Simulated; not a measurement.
# Barriers and T(E) in SiC/TaN, part 5 of 5

Is SiC/TaN a contact for electrons or for holes? The semiconductor is SiC zinc blende(111), undoped, with its far face capped by hydrogen, and the metal is TaN rock salt(111), with SiC wurtzite(0001) between them (whole bilayers). After relaxation the nearest pair at the metal is N–Si at 1.77 Å, along the normal. The common net has a side of 3.097 Å, which strains the semiconductor by +0.0 %, the layer between by +0.2 % and the metal by -0.9 %, against typed lattice constants near PBE's. The first steps treat the bulk crystals alone.

PBE DFT, plane waves, PAW files (the session's first sound run).

So far, transmission at the Fermi level (a spin, zone mean): step 5 (the contact's transmission, atomic planes in the barrier 8 …, PBE) 8.5e-5; step 6 (45 atoms, atomic planes in the barrier 16, gap between the …, PBE) 1.5e-7; step 7 (r2SCAN, cutoff 500 eV) 5.9e-5. Also channels of the lower lead: step 5 0.00926; step 7 0.00926.

### Step 8. A check of the settings

This step: PBE DFT, plane waves, PAW files; ballistic transmission by layer matching between semi-infinite leads; changed: output.transmission.de = 1.0, output.transmission.e_range = [-2, 2].

This run repeats an earlier one, its twin (the mis run, 8 atomic planes between the electrodes), with two settings changed (output.transmission.e_range, output.transmission.de; files written aside). The setting was drawn as a possible misstep, on purpose. Where the input is shown as a difference, that is against the step before, not the twin.

Input file input.yaml:

```yaml
crystal:
  lattice:
    - [3.097, 0.0, 0.0]
    - [-1.5485, 2.6820806755, 0.0]
    - [0.0, 0.0, 59.4707620985]
  atoms:
    - { symbol: C, position: [0.66666667, 0.33333333, 0.1362013822] }
    - { symbol: Si, position: [0.0, 0.0, 0.1468302915] }
    - { symbol: C, position: [0.0, 0.0, 0.1787209724] }
    - { symbol: Si, position: [0.33333333, 0.66666667, 0.1893498817] }
    - { symbol: C, position: [0.33333333, 0.66666667, 0.2212405625] }
    - { symbol: Si, position: [0.66666667, 0.33333333, 0.2318694718] }
    - { symbol: C, position: [0.66666667, 0.33333333, 0.2637601527] }
    - { symbol: Si, position: [0.0, 0.0, 0.274389062] }
    - { symbol: C, position: [0.0, 0.0, 0.3062797429] }
    - { symbol: Si, position: [0.33333333, 0.66666667, 0.3169086521] }
    - { symbol: C, position: [0.33333333, 0.66666667, 0.348799333] }
    - { symbol: Si, position: [0.66666667, 0.33333333, 0.3594282423] }
    - { symbol: C, position: [0.66666667, 0.33333333, 0.3913278778] }
    - { symbol: Si, position: [0.0, 0.0, 0.4019074678] }
    - { symbol: C, position: [0.0, 0.0, 0.4338246707] }
    - { symbol: Si, position: [0.33333333, 0.66666667, 0.4444743071] }
    - { symbol: C, position: [0.33333333, 0.66666667, 0.4764884595] }
    - { symbol: Si, position: [0.0, 0.0, 0.4871160482] }
    - { symbol: C, position: [0.0, 0.0, 0.5191295739] }
    - { symbol: Si, position: [0.33333333, 0.66666667, 0.5297877707] }
    - { symbol: C, position: [0.33333333, 0.66666667, 0.5618261769] }
    - { symbol: Si, position: [0.0, 0.0, 0.5722701998] }
    - { symbol: "N", position: [0.0, 0.0, 0.6019682065] }
    - { symbol: Ta, position: [0.33333333, 0.66666667, 0.6221494595] }
    - { symbol: "N", position: [0.66666667, 0.33333333, 0.6438930265] }
    - { symbol: Ta, position: [0.0, 0.0, 0.6655659424] }
    - { symbol: "N", position: [0.33333333, 0.66666667, 0.6872388584] }
    - { symbol: Ta, position: [0.66666667, 0.33333333, 0.7089117743] }
    - { symbol: "N", position: [0.0, 0.0, 0.7305846902] }
    - { symbol: Ta, position: [0.33333333, 0.66666667, 0.7522576062] }
    - { symbol: "N", position: [0.66666667, 0.33333333, 0.7739305221] }
    - { symbol: Ta, position: [0.0, 0.0, 0.795603438] }
    - { symbol: "N", position: [0.33333333, 0.66666667, 0.817276354] }
    - { symbol: Ta, position: [0.66666667, 0.33333333, 0.8389492699] }
    - { symbol: "N", position: [0.0, 0.0, 0.8606221858] }
    - { symbol: Ta, position: [0.33333333, 0.66666667, 0.8822951018] }
    - { symbol: H, position: [0.66666667, 0.33333333, 0.1177048982] }
kpoints:
  mp_grid: { grid: [12, 12, 1] }
scf:
  occupations: { method: fermi_dirac, width: 0.1 }
  max_iter: 150
hamiltonian:
  xc: pbe
efield:
  axis: 3
  dipole_correction: true
output:
  transmission:
    kmesh: [18, 18]
    e_range: [-2, 2]
    de: 1.0
    leads: [[5, 7], [29, 31]]
  dos: { projected: true, e_range: [-6, 5], de: 0.05 }
  write_potential: true
  write_density: true
  volumetric_format: npy
```

Run with:

```
$ dft run input.yaml --threads 4 --pin off --max-ram 10240MiB --backend cpu --events-out ev --progress --plain --runs-dir out
```

Numbers of over 12 decimals in the logs are rounded to 6 here.

What it wrote:

```text
[...]
Crystal: 37 atoms, lattice volume = 493.988 Å³
Basis set: ecut = 420 eV, 9619 PW (Γ)
Bands: 145, of which v1, the nominal top of the filled ones, is band 108 counted from 1 (107 counted from 0)
Symmetry: 6 space group operations
[...]
k-points: 19 of 144 (time reversal used)
[...]
SCF iter   1: F=—  HF=-81999.438362 eV  |F-HF|=—  |Δ(HF+E_count)|=         —  Δρ=8.14e-3  dr2=1.64e1  ethr=1.77e-3  p=-0.107 e·Å  D=-3.93e-2 V/Å  ΔV_dip=2.34 eV  dr2_dipole=3.14e-1  V_vac-E_F(+/−)=5.50/3.18 eV  ⟨swp⟩=8.6  Hψ=14671  notcnv=0  defer=126
[...]
SCF iter  19: F=-81999.174647 eV  HF=-81999.174647 eV  |F-HF|=1.28e-7  |Δ(HF+E_count)|=   2.39e-9  Δρ=1.33e-6  dr2=7.13e-8  ethr=4.65e-11  p=-0.099 e·Å  D=-3.62e-2 V/Å  ΔV_dip=2.15 eV  dr2_dipole=6.70e-8  V_vac-E_F(+/−)=4.97/2.83 eV  ⟨swp⟩=17.5  Hψ=9354  notcnv=0
[...]
SCF 1 converged in 19 iterations: F = -81999.174647 eV  dr2 = 7.13e-8
[...]
transmission: 199 of 1961 steps passed
transmission: 395 of 1961 steps passed
[...]
transmission: 1961 of 1961 steps passed
[...]
SCF converged after 19 iterations
Free energy (F): -81999.174647 eV
[...]
Internal energy: -81998.953575 eV  (E = F + TS)
E sigma→0 (E₀):  -81999.064111 eV
Entropy (-TS):   -0.221072 eV (-5.975 meV/atom)
Fermi energy:    10.711417 eV
Dipole field:    D = -0.035973 V/Å  (p = -0.098204 e·Å, saw-weighted, corrected)
Work function:   Φ+ = 4.9582 eV (in doubt: plateau slope 1.4e-1 eV/Å)   Φ− = 2.8368 eV
[...]
--- Band table (eV; the first three rows and the last of 19) ---
  k-point 0: bands = [... 104 lower, 9.3804, 9.3804, 9.4328, 9.6788, 9.9924, 9.9924, 10.1942, 10.7288, ... 33 higher]
  k-point 1: bands = [... 104 lower, 9.3281, 9.6105, 9.6502, 9.7419, 10.0437, 10.2098, 10.4024, 10.6126, ... 33 higher]
  k-point 2: bands = [... 104 lower, 9.6796, 9.6821, 10.0089, 10.1011, 10.2898, 10.6163, 10.7241, 10.9728, ... 33 higher]
  k-point 18: bands = [... 104 lower, 10.2234, 10.4827, 10.6389, 10.8666, 11.3211, 11.3663, 11.4112, 11.9700, ... 33 higher]
--- Transmission ---
  basis      : 73 plane waves across, 53 finite elements along
  points     : 37, standing for a mesh of 18 x 18
[...]
channels       : 9.259259e-3 a spin
[...]
slowest decay  : 0.0639 /Å at (0.4444, 0.0000)
[...]
channels       : 1.740741e0 a spin
[...]
slowest decay  : 0.0284 /Å at (0.3333, 0.3333)
  junction   : crystal 0 to crystal 1, 19.48 to 44.60 Å
    transmission   : 8.505471e-5 a spin
[...]
```

Wall time 1.9 min (4 threads of Arm Neoverse V2, shared host); peak memory 2.6 GiB.

Residual by cycle:

cycle, log10 residual and a bar from the least value:
```
        1        1.2 ##############################
        3        1.0 #############################
        4        0.7 ############################
        6       -1.3 #####################
        8       -1.4 #####################
        9       -1.4 ####################
       11       -1.2 #####################
       12       -2.0 ##################
       14       -4.1 ###########
       16       -5.0 ########
       17       -6.2 ####
       19       -7.1
```

The run finished. A setting was moved off its sound value on purpose, so it serves as a test and not as the result.

The fault put into the input: an energy step too wide for a conductance (output.transmission.de = 1.0 and output.transmission.e_range = [-2, 2]).

### Step 9. Outcome

| Item | Value |
| --- | --- |
| valence edge of the semiconductor lead against the Fermi level, 8 planes | -1.45 eV |
| conduction edge of the semiconductor lead against the Fermi level, 8 planes | -0.05 eV |
| valence edge of the semiconductor lead against the Fermi level, 16 planes | -1.50 eV |
| conduction edge of the semiconductor lead against the Fermi level, 16 planes | -0.05 eV |
| valence edge of the semiconductor lead against the Fermi level, r2SCAN | -1.80 eV |
| conduction edge of the semiconductor lead against the Fermi level, r2SCAN | -0.05 eV |

The metal's Fermi level lies at the conduction edge of the semiconductor (edges at -1.45 and -0.05 eV), so no Schottky barrier is left for electrons in the semiconductor, and the layer between limits the current. The edges are read from the typed mesh and energy grid, to 0.05 eV at best; the semiconductor's potential still steps by 66 meV a period, so they depend on where the lead is cut. Adding 8 atomic planes to the layer under the metal moves the conduction edge by +0.00 eV, about one grid step or less. r2SCAN moves the edges to -1.80 and -0.05 eV, 1.75 eV apart on the grid against 1.40 eV. The semiconductor is undoped and only a few nanometres thick, with its far face capped by hydrogen. A semilocal functional narrows gaps, and the two barriers add up to the gap, so their sum is too small. No spin-orbit coupling, phonons, disorder or image charges enter; the interfaces are ordered, one cell wide and lattice-matched by strain. Semilocal gaps are too small, which can bring a band edge of the barrier nearer to the Fermi level than it is.

[Logs are printed without paths, hosts, clocks, repeated set-up lines and the standing remarks that a program may print on its own settings, such as how far it seeks lower states.]

[Hosts, paths, dates, database ids (printed as entryN), source tags and the programs' standing remarks are cut or masked in the printed files.]
